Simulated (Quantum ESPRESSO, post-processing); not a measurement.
# 1T-ZrSe2, 2 layers, AA stacking: a series in the field along the normal, part 4 of 4

Wanted: a table for 1T-ZrSe2, 2 layers, AA stacking against the field along the normal, and what can be fitted to it.

Quantum ESPRESSO 7.5; plane-wave DFT, PBE, GBRV ultrasoft pseudopotentials.

So far. Step 2 (Variable-cell relaxation of the reference):  The last row is no step: it is a fresh SCF in the final cell with a new plane-wave basis, +0 meV from the row before. Step 5 (Band structure, 0 V/Å): Along this path the valence top lies at Γ and the conduction bottom at M.

## 6. Self-consistent run, 0.05 V/Å

The input, m1.scf.in:

```
&control
  prefix = 'm1.scf'
  outdir = './out'
  pseudo_dir = './pseudo'
  calculation = 'scf'
  tprnfor = .true.
  tefield = .true.
  dipfield = .true.
/
&system
  ibrav = 0
  nat = 6
  ntyp = 2
  ecutwfc = 40
  ecutrho = 200
  occupations = 'smearing'
  smearing = 'fd'
  degauss = 0.002
  edir = 3
  emaxpos = 0.97
  eopreg = 0.04
  eamp = 0.00097235
  nbnd = 30
/
&electrons
  conv_thr = 1e-09
  mixing_beta = 0.4
  electron_maxstep = 120
  mixing_mode = 'plain'
  startingpot = 'file'
/
ATOMIC_SPECIES
  Se  78.9710  se_pbe_v1.uspp.F.UPF
  Zr  91.2240  zr_pbe_v1.uspp.F.UPF
CELL_PARAMETERS angstrom
  3.74763766000000 0.00000000000000 0.00000000000000
  -1.87381883000000 3.24554941700000 0.00000000000000
  0.00000000000000 0.00000000000000 27.12669233200000
ATOMIC_POSITIONS crystal
  Se  0.666666666700 0.333333333300 0.329108368800
  Zr  0.000000000000 0.000000000000 0.388010416400
  Se  0.333333333300 0.666666666700 0.446779953700
  Se  0.666666666700 0.333333333300 0.553220046300
  Zr  0.000000000000 0.000000000000 0.611989583600
  Se  0.333333333300 0.666666666700 0.670891631200
K_POINTS automatic
  6 6 1 0 0 0
```

Command:

```bash
cp -r out/m0.scf.save out/m1.scf.save
OMP_NUM_THREADS=1 mpirun -n 4 pw.x -nk 2 -in m1.scf.in > m1.scf.out
```

What it wrote:

```text
[banner, memory and clock lines left out]
Program PWSCF v.7.5 starts
[...]
number of electrons       =        48.00
     number of Kohn-Sham states=           30
     kinetic-energy cutoff     =      40.0000  Ry
     charge density cutoff     =     200.0000  Ry
[...]
number of k points=    20  Fermi-Dirac smearing, width (Ry)=  0.0020
[...]
Dense  grid:   106191 G-vectors     FFT dimensions: (  32,  32, 240)
[...]
The initial density is read from file :
[...]
negative rho (up, down):  1.270E-01 0.000E+00
[...]
Starting wfcs are   42 randomized atomic wfcs
[...]
negative rho (up, down):  1.270E-01 0.000E+00
[...]
estimated scf accuracy    <       0.01689527 Ry
[...]
negative rho (up, down):  1.269E-01 0.000E+00
[...]
estimated scf accuracy    <       2.00084840 Ry
[...]
negative rho (up, down):  1.270E-01 0.000E+00
[...]
estimated scf accuracy    <       0.00276230 Ry
[...]
negative rho (up, down):  1.270E-01 0.000E+00
[...]
estimated scf accuracy    <       0.00063909 Ry
[...]
negative rho (up, down):  1.270E-01 0.000E+00
[...]
estimated scf accuracy    <       0.00053473 Ry
[...]
negative rho (up, down):  1.270E-01 0.000E+00
[...]
estimated scf accuracy    <       0.00037879 Ry
[...]
negative rho (up, down):  1.270E-01 0.000E+00
[...]
estimated scf accuracy    <       0.00020205 Ry
[...]
negative rho (up, down):  1.270E-01 0.000E+00
[...]
estimated scf accuracy    <       0.00013048 Ry
[...]
negative rho (up, down):  1.270E-01 0.000E+00
[...]
estimated scf accuracy    <       0.00010697 Ry
[...]
negative rho (up, down):  1.270E-01 0.000E+00
[...]
estimated scf accuracy    <       0.00005197 Ry
[...]
negative rho (up, down):  1.270E-01 0.000E+00
[...]
estimated scf accuracy    <       0.00000268 Ry
[...]
negative rho (up, down):  1.270E-01 0.000E+00
[...]
estimated scf accuracy    <       0.00000019 Ry
[...]
negative rho (up, down):  1.270E-01 0.000E+00
[...]
estimated scf accuracy    <       0.00000005 Ry
[...]
negative rho (up, down):  1.270E-01 0.000E+00
[...]
estimated scf accuracy    <       0.00000006 Ry
[...]
negative rho (up, down):  1.270E-01 0.000E+00
[...]
estimated scf accuracy    <          2.8E-09 Ry
[...]
negative rho (up, down):  1.270E-01 0.000E+00
[...]
estimated scf accuracy    <          5.7E-09 Ry
[...]
negative rho (up, down):  1.270E-01 0.000E+00
[...]
Computed dipole along edir(3) :
        Dipole                0.0681 Ry au,          0.1731 Debye
        Dipole field          0.0004 Ry au,
        E field amplitude [Ha a.u.]:  9.7235E-04
        Potential amp.        0.0579 Ry
        Total length         49.2115 bohr
[...]
the Fermi energy is     0.6462 ev
!    total energy              =    -373.30603846 Ry
     estimated scf accuracy    <          2.1E-10 Ry
     smearing contrib. (-TS)   =      -0.00002899 Ry
     internal energy E=F+TS    =    -373.30600947 Ry
[...]
one-electron contribution =   -2001.18989001 Ry
     hartree contribution      =    1005.09201365 Ry
     xc contribution           =    -154.46025023 Ry
     ewald contribution        =     777.25222338 Ry
     electric field correction =      -0.00010627 Ry
     convergence has been achieved in  17 iterations
     negative rho (up, down):  1.270E-01 0.000E+00
[...]
Total force =     0.006328     Total SCF correction =     0.000071
[...]
```

It took 65 s on 4 MPI ranks of Arm Neoverse V1, shared host; peak memory 0.68 GiB; 4.3 min of CPU time.

Read from the output:

```
free energy                          : -5079.0874 eV
energy at zero smearing              : -5079.0872 eV
Fermi energy                         : 0.6462 eV
dipole along the normal              : 0.03604 e·Å
valence top, on the run's zero       : 0.5244 eV
conduction bottom, on the run's zero : 0.7791 eV
gap by band count                    : 0.2547 eV
```

## 7. Ground state, 0.4 V/Å

m9.scf.in is the input of step 6 with these lines changed:

```diff
@@ -1,3 +1,3 @@
 &control
-  prefix = 'm1.scf'
+  prefix = 'm9.scf'
   outdir = './out'
@@ -21,3 +21,3 @@
   eopreg = 0.04
-  eamp = 0.00097235
+  eamp = 0.00777876
   nbnd = 30
```

Command:

```bash
cp -r out/m0.scf.save out/m9.scf.save
OMP_NUM_THREADS=1 mpirun -n 4 pw.x -nk 2 -in m9.scf.in > m9.scf.out
```

What it wrote:

```text
[banner, memory and clock lines left out]
Program PWSCF v.7.5 starts
[...]
number of electrons       =        48.00
     number of Kohn-Sham states=           30
     kinetic-energy cutoff     =      40.0000  Ry
     charge density cutoff     =     200.0000  Ry
[...]
number of k points=    20  Fermi-Dirac smearing, width (Ry)=  0.0020
[...]
Dense  grid:   106191 G-vectors     FFT dimensions: (  32,  32, 240)
[...]
The initial density is read from file :
[...]
negative rho (up, down):  1.270E-01 0.000E+00
[...]
Starting wfcs are   42 randomized atomic wfcs
[...]
negative rho (up, down):  1.259E-01 0.000E+00
[...]
estimated scf accuracy    <      10.42717250 Ry
[...]
negative rho (up, down):  1.240E-01 0.000E+00
[...]
estimated scf accuracy    <    2798.69176585 Ry
[...]
negative rho (up, down):  1.243E-01 0.000E+00
[...]
estimated scf accuracy    <     148.84645262 Ry
[...]
negative rho (up, down):  1.248E-01 0.000E+00
[...]
estimated scf accuracy    <       0.56054284 Ry
[...]
negative rho (up, down):  1.252E-01 0.000E+00
[...]
estimated scf accuracy    <       0.11583053 Ry
[...]
negative rho (up, down):  1.254E-01 0.000E+00
[...]
estimated scf accuracy    <       0.04745042 Ry
[...]
negative rho (up, down):  1.259E-01 0.000E+00
[...]
estimated scf accuracy    <       0.02672308 Ry
[...]
negative rho (up, down):  1.260E-01 0.000E+00
[...]
estimated scf accuracy    <       0.01528090 Ry
[...]
negative rho (up, down):  1.262E-01 0.000E+00
[...]
estimated scf accuracy    <       0.01398397 Ry
[...]
negative rho (up, down):  1.267E-01 0.000E+00
[...]
estimated scf accuracy    <       0.01151303 Ry
[...]
negative rho (up, down):  1.268E-01 0.000E+00
[...]
estimated scf accuracy    <       0.00942393 Ry
[...]
negative rho (up, down):  1.279E-01 0.000E+00
[...]
estimated scf accuracy    <       0.00443923 Ry
[...]
negative rho (up, down):  1.270E-01 0.000E+00
[...]
estimated scf accuracy    <       0.00028175 Ry
[...]
negative rho (up, down):  1.269E-01 0.000E+00
[...]
estimated scf accuracy    <       0.00003985 Ry
[...]
negative rho (up, down):  1.269E-01 0.000E+00
[...]
estimated scf accuracy    <       0.00001253 Ry
[...]
negative rho (up, down):  1.269E-01 0.000E+00
[...]
estimated scf accuracy    <       0.00000113 Ry
[...]
negative rho (up, down):  1.269E-01 0.000E+00
[...]
estimated scf accuracy    <       0.00000057 Ry
[...]
negative rho (up, down):  1.269E-01 0.000E+00
[...]
estimated scf accuracy    <       0.00000034 Ry
[...]
negative rho (up, down):  1.269E-01 0.000E+00
[...]
estimated scf accuracy    <       0.00000012 Ry
[...]
negative rho (up, down):  1.269E-01 0.000E+00
[...]
estimated scf accuracy    <       0.00000001 Ry
[...]
negative rho (up, down):  1.269E-01 0.000E+00
[...]
estimated scf accuracy    <          3.1E-09 Ry
[...]
negative rho (up, down):  1.270E-01 0.000E+00
[...]
Computed dipole along edir(3) :
        Dipole                0.5527 Ry au,          1.4049 Debye
        Dipole field          0.0031 Ry au,
        E field amplitude [Ha a.u.]:  7.7788E-03
        Potential amp.        0.4586 Ry
        Total length         49.2115 bohr
[...]
the Fermi energy is     0.6973 ev
!    total energy              =    -373.31024628 Ry
     estimated scf accuracy    <          6.0E-11 Ry
     smearing contrib. (-TS)   =      -0.00013171 Ry
     internal energy E=F+TS    =    -373.31011457 Ry
[...]
one-electron contribution =   -2001.17255662 Ry
     hartree contribution      =    1005.07621219 Ry
     xc contribution           =    -154.45911850 Ry
     ewald contribution        =     777.25222338 Ry
     electric field correction =      -0.00687503 Ry
     convergence has been achieved in  22 iterations
     negative rho (up, down):  1.270E-01 0.000E+00
[...]
Total force =     0.009407     Total SCF correction =     0.000021
[...]
```

It took 91 s on 4 MPI ranks; peak memory 0.55 GiB.

Read from the output:

| Item | Value |
| --- | --- |
| free energy | -5079.1447 eV |
| energy at zero smearing | -5079.1438 eV |
| Fermi energy | 0.6973 eV |
| dipole along the normal | 0.2925 e·Å |
| valence top, on the run's zero | 0.6308 eV |
| conduction bottom, on the run's zero | 0.7756 eV |
| gap by band count | 0.1447 eV |

## 8. Ground state, -0.4 V/Å

m10.scf.in is the input of step 7 with these lines changed:

```diff
@@ -1,3 +1,3 @@
 &control
-  prefix = 'm9.scf'
+  prefix = 'm10.scf'
   outdir = './out'
@@ -21,3 +21,3 @@
   eopreg = 0.04
-  eamp = 0.00777876
+  eamp = -0.00777876
   nbnd = 30
```

Command:

```bash
cp -r out/m0.scf.save out/m10.scf.save
OMP_NUM_THREADS=1 mpirun -n 4 pw.x -nk 2 -in m10.scf.in > m10.scf.out
```

What it wrote:

```text
[banner, memory and clock lines left out]
Program PWSCF v.7.5 starts
[...]
number of electrons       =        48.00
     number of Kohn-Sham states=           30
     kinetic-energy cutoff     =      40.0000  Ry
     charge density cutoff     =     200.0000  Ry
[...]
number of k points=    20  Fermi-Dirac smearing, width (Ry)=  0.0020
[...]
Dense  grid:   106191 G-vectors     FFT dimensions: (  32,  32, 240)
[...]
The initial density is read from file :
[...]
negative rho (up, down):  1.270E-01 0.000E+00
[...]
Starting wfcs are   42 randomized atomic wfcs
[...]
negative rho (up, down):  1.259E-01 0.000E+00
[...]
estimated scf accuracy    <      10.42501639 Ry
[...]
negative rho (up, down):  1.240E-01 0.000E+00
[...]
estimated scf accuracy    <    2834.22033239 Ry
[...]
negative rho (up, down):  1.243E-01 0.000E+00
[...]
estimated scf accuracy    <     149.36986528 Ry
[...]
negative rho (up, down):  1.248E-01 0.000E+00
[...]
estimated scf accuracy    <       0.50760141 Ry
[...]
negative rho (up, down):  1.252E-01 0.000E+00
[...]
estimated scf accuracy    <       0.12065751 Ry
[...]
negative rho (up, down):  1.254E-01 0.000E+00
[...]
estimated scf accuracy    <       0.03984997 Ry
[...]
negative rho (up, down):  1.259E-01 0.000E+00
[...]
estimated scf accuracy    <       0.02620485 Ry
[...]
negative rho (up, down):  1.261E-01 0.000E+00
[...]
estimated scf accuracy    <       0.01687420 Ry
[...]
negative rho (up, down):  1.261E-01 0.000E+00
[...]
estimated scf accuracy    <       0.01394964 Ry
[...]
negative rho (up, down):  1.266E-01 0.000E+00
[...]
estimated scf accuracy    <       0.01240254 Ry
[...]
negative rho (up, down):  1.268E-01 0.000E+00
[...]
estimated scf accuracy    <       0.00986740 Ry
[...]
negative rho (up, down):  1.291E-01 0.000E+00
[...]
estimated scf accuracy    <       0.00353579 Ry
[...]
negative rho (up, down):  1.269E-01 0.000E+00
[...]
estimated scf accuracy    <       0.00380696 Ry
[...]
negative rho (up, down):  1.270E-01 0.000E+00
[...]
estimated scf accuracy    <       0.00048872 Ry
[...]
negative rho (up, down):  1.269E-01 0.000E+00
[...]
estimated scf accuracy    <       0.00014727 Ry
[...]
negative rho (up, down):  1.270E-01 0.000E+00
[...]
estimated scf accuracy    <       0.00000816 Ry
[...]
negative rho (up, down):  1.269E-01 0.000E+00
[...]
estimated scf accuracy    <       0.00003420 Ry
[...]
negative rho (up, down):  1.270E-01 0.000E+00
[...]
estimated scf accuracy    <       0.00000081 Ry
[...]
negative rho (up, down):  1.269E-01 0.000E+00
[...]
estimated scf accuracy    <       0.00000095 Ry
[...]
negative rho (up, down):  1.269E-01 0.000E+00
[...]
estimated scf accuracy    <       0.00000014 Ry
[...]
negative rho (up, down):  1.270E-01 0.000E+00
[...]
estimated scf accuracy    <          3.7E-09 Ry
[...]
negative rho (up, down):  1.270E-01 0.000E+00
[...]
estimated scf accuracy    <          1.1E-09 Ry
[...]
negative rho (up, down):  1.270E-01 0.000E+00
[...]
Computed dipole along edir(3) :
        Dipole               -0.5529 Ry au,         -1.4052 Debye
        Dipole field         -0.0031 Ry au,
        E field amplitude [Ha a.u.]: -7.7788E-03
        Potential amp.       -0.4585 Ry
        Total length         49.2115 bohr
[...]
the Fermi energy is     0.5673 ev
!    total energy              =    -373.31024626 Ry
     estimated scf accuracy    <          3.3E-10 Ry
     smearing contrib. (-TS)   =      -0.00013180 Ry
     internal energy E=F+TS    =    -373.31011446 Ry
[...]
one-electron contribution =   -2001.17227138 Ry
     hartree contribution      =    1005.07592698 Ry
     xc contribution           =    -154.45911738 Ry
     ewald contribution        =     777.25222338 Ry
     electric field correction =      -0.00687606 Ry
     convergence has been achieved in  23 iterations
     negative rho (up, down):  1.270E-01 0.000E+00
[...]
Total force =     0.009410     Total SCF correction =     0.000063
[...]
```

It took 94 s on 4 MPI ranks; peak memory 0.7 GiB; 6.2 min of CPU time.

Numbers from this step:

| Item | Value |
| --- | --- |
| Fermi energy | 0.5673 eV |
| dipole along the normal | -0.2926 e·Å |
| valence top, on the run's zero | 0.5009 eV |
| conduction bottom, on the run's zero | 0.6456 eV |

## 9. The series side by side

The series in one table, energies over the lowest:

| the field along the normal | dipole (e Å) | gap along the path (eV) | upper vacuum line at the top atoms, over the zero (eV) | lower vacuum line at the bottom atoms, over the zero (eV) | energy (eV) |
| --- | --- | --- | --- | --- | --- |
| -0.4 V/Å | -0.2926 | 0.1452 | 5.76 | 5.116 | 0.0000 |
| -0.3 V/Å | -0.2184 | 0.1745 | 5.682 | 5.214 | 0.0255 |
| -0.2 V/Å | -0.1449 | 0.2093 | 5.613 | 5.312 | 0.0437 |
| -0.1 V/Å | -0.07226 | 0.2434 | 5.552 | 5.404 | 0.0545 |
| -0.05 V/Å | -0.03604 | 0.2546 | 5.519 | 5.447 | 0.0573 |
| 0 V/Å | -0 | 0.2589 | 5.485 | 5.485 | 0.0582 |
| 0.05 V/Å | 0.03604 | 0.2546 | 5.447 | 5.519 | 0.0573 |
| 0.1 V/Å | 0.07231 | 0.2436 | 5.403 | 5.552 | 0.0545 |
| 0.2 V/Å | 0.145 | 0.2096 | 5.311 | 5.613 | 0.0437 |
| 0.3 V/Å | 0.2184 | 0.1742 | 5.215 | 5.681 | 0.0255 |
| 0.4 V/Å | 0.2925 | 0.1447 | 5.117 | 5.759 | 0.0000 |

## 10. A check by hand

4πα/A = 180.95 × 0.7224 e Å²/V / 12.163 Å² = 10.75 Å.

In linear response the energy changes by −(p₀ + p)E/2: at 0.2 V/Å, −(-0.0000 + 0.1450) × 0.2/2 = -0.0145 eV; the runs give -0.0145 eV.

## 11. Summary of results

```
4πα/A from the weak fields                                                       : 10.75 Å
gap along the path, at -0.4 V/Å and at 0.4 V/Å                                   : 0.15, 0.14 eV
upper vacuum line at the top atoms, over the zero, at -0.4 V/Å and at 0.4 V/Å    : 5.76, 5.12 eV
lower vacuum line at the bottom atoms, over the zero, at -0.4 V/Å and at 0.4 V/Å : 5.12, 5.76 eV
```

What this shows: The series holds 11 members; 4πα/A from the weak fields: 10.75 Å (PBE, GBRV ultrasoft). The strongest fields leave the weak-field line by 1.2 % of the induced dipole. From -0.4 V/Å to 0.4 V/Å the gap along the path goes from 0.15 to 0.14 eV by way of 0.26 at 0 V/Å. From -0.4 V/Å to 0.4 V/Å the upper vacuum line at the top atoms, over the zero falls from 5.76 to 5.12 eV. From -0.4 V/Å to 0.4 V/Å the lower vacuum line at the bottom atoms, over the zero rises from 5.12 to 5.76 eV. Ions are held; semilocal gaps are too small; in strong fields empty levels can belong to the vacuum; one stacking.

[Logs are printed without paths, hosts, clocks, repeated set-up lines and the standing remarks that a program may print on its own settings, such as how far it seeks lower states.]

[Hosts, paths, dates, database ids (printed as entryN), source tags and the programs' standing remarks are cut or masked in the printed files.]

[Maps of the electrostatic potential energy from the unnamed code leave out the sawtooth potential of an applied field or a dipole correction, so their vacuum need not be flat; planar profiles and work functions include it.]
